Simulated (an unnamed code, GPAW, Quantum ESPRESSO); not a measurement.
# Photoemission of the MXene Zr3N2 with Br ends

Wanted: the XPS lines and the band structure of the MXene Zr3N2 with Br ends.

Main program and level: unnamed code, Quantum ESPRESSO 7.5 and GPAW 26.7.0; DFT, PBEsol, plane-wave PAW, default files, scalar-relativistic, in the first sound run; inputs show where later runs differ.

## (1) The starting structure

The cell holds 7 atoms: 2 Br, 3 Zr and 2 N. Cell: a = 3.300 Å, b = 3.300 Å, c = 23.500 Å, α = 90.0°, β = 90.0°, γ = 120.0°. It derives from Zr3N2. How the cell was made: MXene sheet; termination: Br; lattice typed at the start. Regions: L1, 1 atom (1 Br); L2, 1 atom (1 Zr); L3, 1 atom (1 N); in, 2 atoms (1 Zr and 1 N); rest, 2 atoms (1 Zr and 1 Br). Vacuum lies along c.

## (2) Relaxing the atoms

The cut or typed positions aren't at rest, and spectra shift with geometry, so the relaxation comes first.

input.yaml reads:

```yaml
crystal:
  lattice:
    - [3.3, 0.0, 0.0]
    - [-1.65, 2.8578838325, 0.0]
    - [0.0, 0.0, 23.5]
  atoms:
    - { symbol: Br, position: [0.666666667, 0.333333333, 0.680851064] }
    - { symbol: Zr, position: [0.333333333, 0.666666667, 0.60212766] }
    - { symbol: "N", position: [0.0, 0.0, 0.55106383] }
    - { symbol: Zr, position: [0.666666667, 0.333333333, 0.5] }
    - { symbol: "N", position: [0.333333333, 0.666666667, 0.44893617] }
    - { symbol: Zr, position: [0.0, 0.0, 0.39787234] }
    - { symbol: Br, position: [0.666666667, 0.333333333, 0.319148936] }
kpoints:
  mp_grid: { grid: [12, 12, 1] }
scf:
  occupations: { method: fermi_dirac, width: 0.05 }
  n_extra_bands: 8
hamiltonian:
  xc: pbesol
  pseudopotentials: { kind: paw }
output:
  forces: true
  write_potential: true
  volumetric_format: []
relax:
  f_tol: 0.03
  max_steps: 45
  cell: { fix: [c, alpha, beta] }
```

Launch:

```console
> dft run input.yaml --threads 8 --pin off --max-ram 22528MiB --backend cpu --events-out ev --progress --plain --runs-dir out
```

Numbers of over 12 decimals in the logs are rounded to 6 here.

The program printed:

```text
scf.n_extra_bands = 8 over 30 filled bands (N_el = 60.0): the run solves 38 bands
Engine: dft, aarch64-unknown-linux-gnu
Pseudopotentials: kind: paw
Pseudopotential: Br, paw, valence charge 7, recommended cutoff 420 eV (normal), Br.paw
Pseudopotential: Zr, paw, valence charge 12, recommended cutoff 420 eV (normal), Zr.paw
Pseudopotential: N, paw, valence charge 5, recommended cutoff 420 eV (normal), N.paw
Functional definition: PBEsol
  exchange = pbesol_x
  correlation = pbesol_c
Crystal: 7 atoms, lattice volume = 221.629 Å³
Basis set: ecut = 420 eV, 4423 PW (Γ), exchange–correlation on 48×48×320 points (8 copies of the dense FFT grid, shifted against one another)
Bands: 38, of which v1, the nominal top of the filled ones, is band 30 counted from 1 (29 counted from 0)
Symmetry: 12 space group operations
Space group: P-3m1 (ITA 164), of the structure as read, at distance tolerance 6.1e-5 Å
k-points: 19 of 144
Non-local potential: Br, projectors of the file, l = 0: 2, l = 1: 2, l = 2: 2
Non-local potential: Zr, projectors of the file, l = 0: 3, l = 1: 2, l = 2: 2, l = 3: 2
Non-local potential: N, projectors of the file, l = 0: 2, l = 1: 2, l = 2: 1
PAW form: soft (Blöchl's): semilocal exchange-correlation on the pseudo side does not see the compensation charge
PAW frozen core: Br, regenerated for the run's functional, and the local potential with it (the file was generated under x = pbe(κ = 0.804, μ = 0.219515), c = pbe(β = 0.066725))
PAW frozen core: Zr, regenerated for the run's functional, and the local potential with it (the file was generated under x = pbe(κ = 0.804, μ = 0.219515), c = pbe(β = 0.066725))
PAW frozen core: N, regenerated for the run's functional, and the local potential with it (the file was generated under x = pbe(κ = 0.804, μ = 0.219515), c = pbe(β = 0.066725))
PAW one-centre angular grid: Br, 110 points (default); XC on 64 Gauss nodes
PAW one-centre angular grid: Zr, 590 points (default); XC on 64 Gauss nodes
PAW one-centre angular grid: N, 110 points (default); XC on 64 Gauss nodes
Initial density: superposition of atomic densities (neutral atoms: chi_scale 0, normalization atom), corrected by the library's trained network
Initial wavefunctions: pseudopotential atomic-orbital guess
Functional: x = pbesol(κ = 0.804, μ = 0.123457), c = pbesol(β = 0.046)
SCF iter   1: F=—  HF=-18626.936089 eV  |F-HF|=—  |Δ(HF+E_count)|=         —  Δρ=4.55e-3  dr2=1.76e-1  ethr=1.77e-3  ⟨swp⟩=9.3  Hψ=3895  notcnv=0
preconditioner: auto → LDOS  [insulator: Δε(μ)=0.171 eV  Ē_g=9.571 eV  σ=0.050 eV  W_gap=0.69  n_scr=16 (ndim 8)  ℏωp=15.0 eV  f_vac=0.499  D(μ)=1.59/eV (n_scr^D=8)  ε∞_Penn≈3.4  β→1.0]
SCF iter   2: F=—  HF=-18626.932784 eV  |F-HF|=—  |Δ(HF+E_count)|=   3.30e-3  Δρ=4.32e-3  dr2=1.29e-1  ethr=2.94e-4  ⟨swp⟩=3.5  Hψ=1415  notcnv=0  defer=27
SCF iter   3: F=—  HF=-18626.912277 eV  |F-HF|=—  |Δ(HF+E_count)|=   2.05e-2  Δρ=9.53e-4  dr2=3.72e-3  ethr=2.15e-4  ⟨swp⟩=2.8  Hψ=1226  notcnv=0  defer=27
SCF iter   4: F=—  HF=-18626.911147 eV  |F-HF|=—  |Δ(HF+E_count)|=   1.13e-3  Δρ=2.20e-4  dr2=1.04e-4  ethr=6.20e-6  ⟨swp⟩=2.9  Hψ=1278  notcnv=0  defer=27
SCF iter   5: F=—  HF=-18626.911185 eV  |F-HF|=—  |Δ(HF+E_count)|=   3.85e-5  Δρ=5.07e-5  dr2=1.24e-5  ethr=1.73e-7  ⟨swp⟩=2.3  Hψ=1163  notcnv=0  defer=27
SCF iter   6: F=—  HF=-18626.911058 eV  |F-HF|=—  |Δ(HF+E_count)|=   1.27e-4  Δρ=2.67e-5  dr2=1.46e-6  ethr=2.06e-8  ⟨swp⟩=3.0  Hψ=1388  notcnv=0  defer=27
SCF iter   7: F=-18626.911058 eV  HF=-18626.911058 eV  |F-HF|=9.80e-8  |Δ(HF+E_count)|=   2.88e-8  Δρ=5.11e-6  dr2=4.19e-8  ethr=1.67e-10  ⟨swp⟩=10.2  Hψ=6522  notcnv=0
SCF 1 converged in 7 iterations: F = -18626.911058 eV  dr2 = 4.19e-8
  greatest PAW one-centre occupation: 0.996 electrons in one spin orbital (limit 2), on the Zr atom at site 5 (counted from 0), in its partial waves of l = 0
relax step   1: F+E_penalty+E_count = -18626.91105804 eV  Δ(F+E_penalty+E_count) = +0.000e0 eV  max|allowed force component| = 1.146e0 eV/Å  Δτ_max = 0.0000 Å  P = +5.186 GPa  Ω = 221.629 Å³  fix = [c, alpha, beta]  reactions: c +6.704 GPa  (7 SCF iters, dr2 threshold 1.00e-7 eV, accepted)
Crystal: 7 atoms, lattice volume = 229.616 Å³
Basis set: ecut = 420 eV, 4531 PW (Γ), exchange–correlation on 48×48×320 points (8 copies of the dense FFT grid, shifted against one another)
Initial density: handed on by an earlier stage of this run
Initial wavefunctions: those handed on with the density
iter 1 solved again at ethr=1.65e-3 eV; its pass at ethr=3.10e-3 eV (dr2=9.93e-1 eV) is discarded
SCF iter   1: F=—  HF=-18627.307628 eV  |F-HF|=—  |Δ(HF+E_count)|=         —  Δρ=9.07e-3  dr2=1.06e0  ethr=1.65e-3  ⟨swp⟩=1.3  Hψ=4123  notcnv=0
preconditioner: auto → LDOS  [metal: Δε(μ)=0.020 eV  Ē_g=9.283 eV  σ=0.050 eV  W_gap=0.10  n_scr=34 (ndim 8)  ℏωp=14.7 eV  f_vac=0.484  D(μ)=2.75/eV (n_scr^D=10)  β→1.0]
SCF iter   2: F=—  HF=-18627.198246 eV  |F-HF|=—  |Δ(HF+E_count)|=   1.09e-1  Δρ=6.49e-3  dr2=1.19e-1  ethr=1.65e-3  ⟨swp⟩=3.1  Hψ=1430  notcnv=0  defer=1
SCF iter   3: F=—  HF=-18627.169745 eV  |F-HF|=—  |Δ(HF+E_count)|=   2.85e-2  Δρ=2.53e-3  dr2=1.98e-2  ethr=1.99e-4  ⟨swp⟩=3.1  Hψ=1592  notcnv=0  defer=20
SCF iter   4: F=—  HF=-18627.165686 eV  |F-HF|=—  |Δ(HF+E_count)|=   4.06e-3  Δρ=3.90e-4  dr2=5.08e-4  ethr=3.31e-5  ⟨swp⟩=2.0  Hψ=1026  notcnv=0  defer=20
SCF iter   5: F=—  HF=-18627.165500 eV  |F-HF|=—  |Δ(HF+E_count)|=   1.87e-4  Δρ=1.28e-4  dr2=4.32e-5  ethr=8.47e-7  ⟨swp⟩=2.4  Hψ=1274  notcnv=0  defer=20
SCF iter   6: F=—  HF=-18627.165495 eV  |F-HF|=—  |Δ(HF+E_count)|=   4.36e-6  Δρ=3.30e-5  dr2=4.23e-6  ethr=7.20e-8  ⟨swp⟩=2.3  Hψ=1113  notcnv=0  defer=20
SCF iter   7: F=-18627.165496 eV  HF=-18627.165496 eV  |F-HF|=3.32e-7  |Δ(HF+E_count)|=   6.05e-7  Δρ=9.41e-6  dr2=1.29e-7  ethr=1.17e-9  ⟨swp⟩=13.0  Hψ=6636  notcnv=0
SCF 2 converged in 7 iterations: F = -18627.165496 eV  dr2 = 1.29e-7
relax step   2: F+E_penalty+E_count = -18627.16549619 eV  Δ(F+E_penalty+E_count) = -2.544e-1 eV  max|allowed force component| = 3.921e-1 eV/Å  Δτ_max = 0.1945 Å  P = -1.138 GPa  Ω = 229.616 Å³  energy of the carried Pulay correction = -4.455e-3 eV  fix = [c, alpha, beta]  reactions: c -1.310 GPa  (7 SCF iters, dr2 threshold 7.00e-7 eV, accepted)
Crystal: 7 atoms, lattice volume = 226.157 Å³
Basis set: ecut = 420 eV, 4471 PW (Γ), exchange–correlation on 48×48×320 points (8 copies of the dense FFT grid, shifted against one another)
iter 1 solved again at ethr=8.99e-5 eV; its pass at ethr=3.10e-3 eV (dr2=5.39e-2 eV) is discarded
[...]
relax step   5: F+E_penalty+E_count = -18627.20168653 eV  Δ(F+E_penalty+E_count) = -5.051e-3 eV  max|allowed force component| = 6.110e-2 eV/Å  Δτ_max = 0.0442 Å  P = +0.086 GPa  Ω = 228.991 Å³  energy of the carried Pulay correction = -4.113e-3 eV  fix = [c, alpha, beta]  reactions: c +0.022 GPa  (5 SCF iters, dr2 threshold 5.06e-7 eV, accepted)
[...]
relax step   6: F+E_penalty+E_count = -18627.20222536 eV  Δ(F+E_penalty+E_count) = -5.388e-4 eV  max|allowed force component| = 2.048e-2 eV/Å  Δτ_max = 0.0373 Å  P = +0.032 GPa  Ω = 231.560 Å³  energy of the carried Pulay correction = -5.516e-3 eV  fix = [c, alpha, beta]  reactions: c +0.144 GPa  (6 SCF iters, dr2 threshold 2.33e-7 eV, accepted)
[...]
relax step   7: F+E_penalty+E_count = -18627.20312501 eV  Δ(F+E_penalty+E_count) = -8.996e-4 eV  max|allowed force component| = 4.682e-3 eV/Å  Δτ_max = 0.0163 Å  P = -0.001 GPa  Ω = 230.681 Å³  energy of the carried Pulay correction = -5.038e-3 eV  fix = [c, alpha, beta]  reactions: c -0.053 GPa  (8 SCF iters, accepted)
[...]
relax step   8: F+E_penalty+E_count = -18627.20932617 eV  Δ(F+E_penalty+E_count) = -6.201e-3 eV  max|allowed force component| = 4.755e-3 eV/Å  Δτ_max = 0.0000 Å  P = +0.035 GPa  Ω = 230.681 Å³  fix = [c, alpha, beta]  reactions: c -0.031 GPa  stress off target by 6.84e-2 GPa on what of the cell is left free  SCF on the basis re-selected at this cell (its energy is not comparable with the rows above)  (6 SCF iters)
[...]
relax step   9: F+E_penalty+E_count = -18627.20920132 eV  Δ(F+E_penalty+E_count) = +1.249e-4 eV  max|allowed force component| = 2.423e-3 eV/Å  Δτ_max = 0.0063 Å  P = +0.007 GPa  Ω = 231.159 Å³  energy of the carried Pulay correction = -2.577e-4 eV  fix = [c, alpha, beta]  reactions: c +0.003 GPa  (6 SCF iters, dr2 threshold 1.17e-8 eV, accepted)
iter 1 solved again at ethr=2.21e-6 eV; its pass at ethr=3.10e-3 eV (dr2=1.33e-3 eV) is discarded
SCF iter   1: F=—  HF=-18627.209594 eV  |F-HF|=—  |Δ(HF+E_count)|=         —  Δρ=6.70e-6  dr2=3.63e-8  ethr=2.21e-6  ⟨swp⟩=4.1  Hψ=5890  notcnv=0
eigensolver tolerance schedule: the retry pair's looser diagonalisation over-reported the residual by 36587.95 of it (diagonalisation noise at an unbounded share of the residual, at the tolerance the schedule requests for it); recorded, not acted on — ethr = c·dr2/N_el stays at c = 1.0e-1
preconditioner: auto → LDOS  [metal: Δε(μ)=0.053 eV  Ē_g=9.268 eV  σ=0.050 eV  W_gap=0.26  n_scr=34 (ndim 8)  ℏωp=14.7 eV  f_vac=0.492  D(μ)=2.22/eV (n_scr^D=8)  β→1.0]
SCF iter   2: F=—  HF=-18627.209465 eV  |F-HF|=—  |Δ(HF+E_count)|=   1.30e-4  Δρ=5.66e-6  dr2=8.01e-8  ethr=6.04e-11  ⟨swp⟩=5.6  Hψ=2769  notcnv=0
SCF iter   3: F=—  HF=-18627.209465 eV  |F-HF|=—  |Δ(HF+E_count)|=   1.72e-8  Δρ=1.63e-6  dr2=3.29e-9  ethr=6.04e-11  ⟨swp⟩=2.0  Hψ=1046  notcnv=0
SCF iter   4: F=—  HF=-18627.209465 eV  |F-HF|=—  |Δ(HF+E_count)|=  6.00e-10  Δρ=5.70e-7  dr2=1.61e-9  ethr=5.49e-12  ⟨swp⟩=2.9  Hψ=1249  notcnv=0
SCF iter   5: F=—  HF=-18627.209465 eV  |F-HF|=—  |Δ(HF+E_count)|=  6.91e-11  Δρ=1.86e-7  dr2=1.20e-10  ethr=2.69e-12  ⟨swp⟩=2.3  Hψ=1075  notcnv=0
SCF iter   6: F=-18627.209465 eV  HF=-18627.209465 eV  |F-HF|=0.00e0  |Δ(HF+E_count)|=  1.09e-11  Δρ=2.64e-8  dr2=1.05e-12  ethr=1.00e-12  ⟨swp⟩=10.8  Hψ=4459  notcnv=0
SCF 10 converged in 6 iterations: F = -18627.209465 eV  dr2 = 1.05e-12
relax step  10: F+E_penalty+E_count = -18627.20946486 eV  Δ(F+E_penalty+E_count) = -2.635e-4 eV  max|allowed force component| = 2.426e-3 eV/Å  Δτ_max = 0.0000 Å  P = +0.007 GPa  Ω = 231.159 Å³  fix = [c, alpha, beta]  reactions: c +0.003 GPa  stress off target by 9.15e-3 GPa on what of the cell is left free  SCF on the basis re-selected at this cell (its energy is not comparable with the rows above)  (6 SCF iters)
basis re-selected at this cell: Δ(F+E_penalty+E_count) = -2.635e-4 eV, ΔP = +0.001 GPa vs the last step (what re-selecting the basis moved, of the pressure what is left beyond the Pulay correction that the steps carried, after the strain that the cell walked since its last selection, with what the two solves' SCF thresholds leave and, on support functions, any second-order correction that the steps lacked; it is no m [...]
WARN: The output density's exchange-correlation potential varies sharply where the density is thin. Do not read a vacuum level from v_tot or v_xc, or from such a field of the output density. On a cell that repeats whose density bears no net charge and no dipole along the vacuum's axis use v_es (v_loc + v_h of the components); under efield.dipole_correction with no amplitude use v_es + v_field, which holds any externa [...]
SCF converged after 6 iterations
Free energy (F): -18627.209465 eV
Harris-Foulkes:  -18627.209465 eV  (|F-HF|=0.00e0)
Internal energy: -18627.191266 eV  (E = F + TS)
E sigma→0 (E₀):  -18627.200365 eV
Entropy (-TS):   -0.018199 eV (-2.600 meV/atom)
Fermi energy:    5.035922 eV
--- Per-component energies (eV) ---
  E_band       = -750.725041
  E_kinetic    = 1538.834635
  E_local      = -49742.196335  (includes V_loc(G=0)·N_el)
  E_nonlocal   = 473.849598
  E_hartree    = 24111.761155
  E_xc         = -1130.726112
  E_vxc        = -940.435518  (∫ρ·V_xc dr)
  E_paw        = -13349.606885  (= ΣΔE_a)
  E_vpaw       = -304.299972  (= ΣTr[D̂ρ^β])
  E_aug_tail   = 0.000242  (compensation charges beyond the density's cutoff)
  E_ewald      = 19470.154537
  E_core_change = 0.737900  (= ΣΔE_core)
  E_smearing   = -0.018199  (= −TS)
  E_closure    = 0.000000  (closes the sum)
  Σ components = -18627.209465   (vs F -18627.209465, Δ=0.00e0)
--- Forces (eV/Å), atoms counted from 1 ---
  atom   1  Br    -0.00000000    -0.00000000    -0.00084150
  atom   2  Zr     0.00000000     0.00000000     0.00242555
  atom   3  N     -0.00000000    -0.00000000     0.00044038
  atom   4  Zr     0.00000000    -0.00000000     0.00000000
  atom   5  N      0.00000000     0.00000000    -0.00044038
  atom   6  Zr    -0.00000000    -0.00000000    -0.00242555
  atom   7  Br     0.00000000     0.00000000     0.00084150
  max |Σ_I F_I| component: 4.63e-18 eV/Å
--- Stress (GPa, compression-positive) ---
        0.009149       0.000000       0.000000
        0.000000       0.009149       0.000000
        0.000000       0.000000       0.003426
  P = ⅓ Tr σ = 0.0072 GPa (0.072 kbar)
--- Band table (eV; the first three rows and the last of 19) ---
  k-point 0: bands = [... 26 lower, 2.3854, 2.3854, 4.3109, 4.3109, 5.2601, 5.6639, 5.7429, 5.7429, ... 4 higher]
  k-point 1: bands = [... 26 lower, 2.0588, 2.2323, 4.0839, 4.4812, 5.0748, 5.6411, 5.7596, 5.8652, ... 4 higher]
  k-point 2: bands = [... 26 lower, 1.8033, 1.9338, 3.4998, 4.8334, 4.9104, 5.6744, 5.8083, 6.1614, ... 4 higher]
  k-point 18: bands = [... 26 lower, 0.2691, 0.2819, 4.8475, 4.9930, 4.9930, 5.7063, 6.2781, 6.2781, ... 4 higher]
--- Relaxed structure (8 steps of the walk, 8 accepted, 2 SCFs on fresh bases) ---
  F+E_penalty+E_count = -18627.20946486 eV   max|allowed force component| = 2.426e-3 eV/Å   (the final SCF, on the basis selected at the relaxed cell)
  cell:  # Å, volume = 231.1590 Å³
    - [3.370204, 0, 0]
    - [-1.685102, 2.918682, 0]
    - [0, 0, 23.5]
  atoms:
    - { symbol: Br, position: [0.666667, 0.333333, 0.685376] }
    - { symbol: Zr, position: [0.333333, 0.666667, 0.602146] }
    - { symbol: N, position: [1.4327087599982614e-17, -2.9077269684870364e-17, 0.555319] }
    - { symbol: Zr, position: [0.666667, 0.333333, 0.5] }
    - { symbol: N, position: [0.333333, 0.666667, 0.444681] }
    - { symbol: Zr, position: [1.207438978375462e-17, -2.9077269684870345e-17, 0.397854] }
    - { symbol: Br, position: [0.666667, 0.333333, 0.314624] }
```

It took 13 s on 8 threads of Arm Neoverse V2, shared host; peak memory 0.92 GiB.

The steps of the relaxation:

```csv
step,energy less that of the first step (eV),largest force component (eV/Å),pressure (GPa),volume (Å³)
1,0.0000,1.1457,5.19,221.63
2,-0.2544,0.3921,-1.14,229.62
3,-0.2820,0.1050,-0.17,226.16
4,-0.2856,0.0899,0.01,226.66
5,-0.2906,0.0611,0.09,228.99
6,-0.2912,0.0205,0.03,231.56
7,-0.2921,0.0047,0.00,230.68
8*,-0.2983,0.0048,0.04,230.68
9,-0.2981,0.0024,0.01,231.16
10*,-0.2984,0.0024,0.01,231.16
```

Relaxation steps marked * repeat the geometry before them on a plane-wave basis chosen anew for their cell, so energy and pressure can jump there.

The run keeps the 12 symmetry operations that it works with, so distortions that break them were not tested.

```csv
cell as run,before,after,change
a (Å),3.300,3.370,+2.1 %
b (Å),3.300,3.370,+2.1 %
```

The atoms that moved most (Å, along periodic axes as changes of fractional coordinates times the final cell, across vacuum about the mean position):

```csv
atom,dx,dy,dz,length
Br1,0.000,0.000,0.106,0.106
Br7,0.000,0.000,-0.106,0.106
N3,0.000,0.000,0.100,0.100
N5,0.000,0.000,-0.100,0.100
```

Numbers from this step:

```yaml
free_energy: -18627.2095 eV
energy_at_zero_smearing: -18627.2004 eV
smearing_term_ts: 0.01820 eV
fermi_energy: 5.036 eV
symmetry_operations: 12
pressure: 0.007242 GPa
work_function_upper_face: 3.550 eV
work_function_lower_face: 3.550 eV
```

The relaxation ends with a largest force component of 0.0024 eV/Å.

(Continued in part 2 of 7.)

[Logs are printed without paths, hosts, clocks, repeated set-up lines and the standing remarks that a program may print on its own settings, such as how far it seeks lower states.]

[Hosts, paths, dates, database ids (printed as entryN), source tags and the programs' standing remarks are cut or masked in the printed files.]

[Maps of the electrostatic potential energy from the unnamed code leave out the sawtooth potential of an applied field or a dipole correction, so their vacuum need not be flat; work functions include it.]
